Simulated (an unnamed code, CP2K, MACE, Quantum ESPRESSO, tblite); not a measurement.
**Fluorite-type ZrO2, displaced supercell (96 atoms) under volume change, by several methods**

How stiff is fluorite-type ZrO2, displaced supercell (96 atoms) under an even change of volume, and do other programs and learned potentials give the same pressure and slope as plane waves?

The results are calculated values.

## Step 1: Set-up

The cell holds 96 atoms (32 Zr and 64 O), with edges of 10.14, 10.14 and 10.14 Å. Recipe: fluorite-type ZrO2 (a = 5.07 Å), 2 x 2 x 2 conventional cells; every coordinate displaced by a Gaussian of 0.09 Å.

Bonds by pair of elements; cutoffs follow the first minimum of g(r), held within bounds set by covalent radii, and pairs that aren't listed don't count as bonded:

```csv
pair A-B,cutoff (Å),bonds,mean length (Å),spread (Å),shortest (Å),B about A,A about B
O-Zr,2.83,256,2.20,0.123,1.88,4,8
```

## Step 2: The reference input

Quantum ESPRESSO 7.5: Kohn-Sham DFT, PBE, SSSP efficiency 1.3.0 pseudopotentials, plane waves. Its input, pw.in, for the unchanged cell:

```
&control
  calculation = 'scf'
  pseudo_dir = './pseudo'
  outdir = './tmp'
  disk_io = 'none'
  tprnfor = .true.
  tstress = .true.
/
&system
  ibrav = 0
  nat = 96
  ntyp = 2
  ecutwfc = 60
  ecutrho = 480
  nosym = .true.
  occupations = 'smearing'
  smearing = 'fd'
  degauss = 0.003675
/
&electrons
  conv_thr = 4.8e-07
  electron_maxstep = 100
  mixing_beta = 0.4
  mixing_mode = 'plain'
  diagonalization = 'david'
/
ATOMIC_SPECIES
Zr 91.224 Zr.upf
O 15.999 O.upf
CELL_PARAMETERS angstrom
10.14000 0.00000 0.00000
0.00000 10.14000 0.00000
0.00000 0.00000 10.14000
ATOMIC_POSITIONS crystal
Zr 0.00108 0.01155 0.00548
O 0.13218 0.12372 0.11893
O 0.38007 0.37397 0.37561
Zr 0.98575 0.24968 0.24693
[... 90 atom lines left out ...]
O 0.87744 0.86482 0.61443
O 0.61146 0.62740 0.86638
K_POINTS gamma
```

```console
$ OMP_NUM_THREADS=1 pw.x -in pw.in > output.txt
```

The job ended after 12 min (1 MPI rank of Intel Xeon Platinum 8559C (Emerald Rapids), shared host; peak memory 3.5 GiB).

It converged with an r.m.s. force component of 1.9 eV/Å and a pressure of 14 GPa.

## Step 3: The levels

Every level solves the same cells as single points. CPU time is summed over a level's finished runs, on a host shared with the other runs, so it is rough; the force column is the median over cells of the r.m.s. difference of force components from the reference.

```
                level                      basis or training data  k-points  runs finished  CPU time  peak memory (GiB)  force difference (meV/Å)
              QE, PBE     plane waves, SSSP efficiency, 60/480 Ry         Γ         3 of 3    34 min                3.6                 reference
CP2K double zeta, PBE  DZVP-MOLOPT-SR, GTH-PBE potentials, 600 Ry         Γ         3 of 3         -                  -                        65
      tblite GFN1-xTB  tight binding with its own dispersion term         Γ         3 of 3         -                  -                      1123
   MACE MP-0b3 medium          trained on PBE(+U) plane-wave data         -         3 of 3         -                  -                       233
    MACE MPA-0 medium          trained on PBE(+U) plane-wave data         -         3 of 3         -                  -                       259
```

The reference's own r.m.s. force component runs from 1813 to 2097 meV/Å over these cells.

## Step 4: Pressure against volume

The cell is scaled evenly with fractional positions held. The unchanged volume is 10.860 Å³ an atom. Pressures in GPa:

```csv
level,-3 %,0,+3 %
"QE, PBE",22.97,13.86,6.00
"CP2K double zeta, PBE",23.89,14.63,6.65
tblite GFN1-xTB,29.95,24.17,19.22
MACE MP-0b3 medium,28.50,19.00,10.79
MACE MPA-0 medium,31.67,21.47,12.62
```

Energy less that of the unchanged cell at the same level, in meV an atom:

```csv
level,-3 %,+3 %
"QE, PBE",38.18,-20.79
"CP2K double zeta, PBE",38.94,-21.38
tblite GFN1-xTB,54.87,-44.00
MACE MP-0b3 medium,48.06,-30.10
MACE MPA-0 medium,53.80,-34.45
```

## Step 5: Moduli

From the three volumes nearest the unchanged one: B from the slope of pressure against ln V and from the curvature of the energy, the pressure that the slope of the energy implies, and the volume change at which the printed pressure crosses zero (a dash if it doesn't within the range).

```csv
level,B from pressures (GPa),B from energies (GPa),printed pressure (GPa),pressure from energies (GPa),zero pressure at (%)
"QE, PBE",282.8,285.1,13.86,14.50,-
"CP2K double zeta, PBE",287.4,287.8,14.63,14.83,-
tblite GFN1-xTB,178.8,178.3,24.17,24.31,-
MACE MP-0b3 medium,295.0,294.5,19.00,19.22,-
MACE MPA-0 medium,317.4,317.1,21.47,21.70,-
```

As a check by hand on the reference: from -3 to +3 % the pressure falls by 16.97 GPa while ln V grows by 0.0600, a ratio of 282.8 GPa.

Gap between the highest filled and the lowest empty level on the runs' k-points, in eV:

```csv
level,-3 %,0,+3 %
"QE, PBE",2.02,1.95,1.89
"CP2K double zeta, PBE",1.97,1.90,1.84
```

## Step 6: Outcome

The plane-wave reference (PBE) gives a bulk modulus of 282.8 GPa from its pressures, at a volume where its pressure is 13.86 GPa, and the pressure stays positive over the whole range. Other programs at PBE: CP2K double zeta, PBE 287.4 GPa (+2 %); its pressure lies +0.77 GPa from the reference's. Learned potentials: MACE MP-0b3 medium 295.0 GPa (+4 %) and MACE MPA-0 medium 317.4 GPa (+12 %); their pressures lie +5.14 to +7.61 GPa from the reference's.

Tight binding: tblite GFN1-xTB 178.8 GPa (-37 %); its pressure lies +10.31 GPa from the reference's. The moduli are read at one volume but at unlike pressures, and a cell under tension is as a rule softer than one under compression. Moduli from the energies run from 178 to 317 GPa, within 10 % of those from pressures. The reference's gap falls as the cell grows, from 2.02 eV at -3 % to 1.89 eV at +3 %.

**Limits.** Atoms are held in fractional coordinates, so these moduli are upper bounds to relaxed ones. Three points at finite strain give rough moduli, at the given volume rather than at zero pressure. Pressures at a fixed plane-wave cutoff or in a small atom-centred basis hold some basis error. The reference samples only Γ, in a cell whose shortest periodic width is 10 Å. The reference isn't exact: its cutoffs and mesh weren't converged further here. The learned potentials mimic data converged in k, so the sampling error of the reference's coarse mesh counts against them here, while programs on the same mesh share it. Where levels are smeared, the DFT runs use Fermi–Dirac occupations at 580 K (0.05 eV), and energies are free energies.

[Logs are printed without paths, hosts, clocks, repeated set-up lines and the standing remarks that a program may print on its own settings, such as how far it seeks lower states.]

[Hosts, paths, dates, database ids (printed as entryN), source tags and the programs' standing remarks are cut or masked in the printed files.]
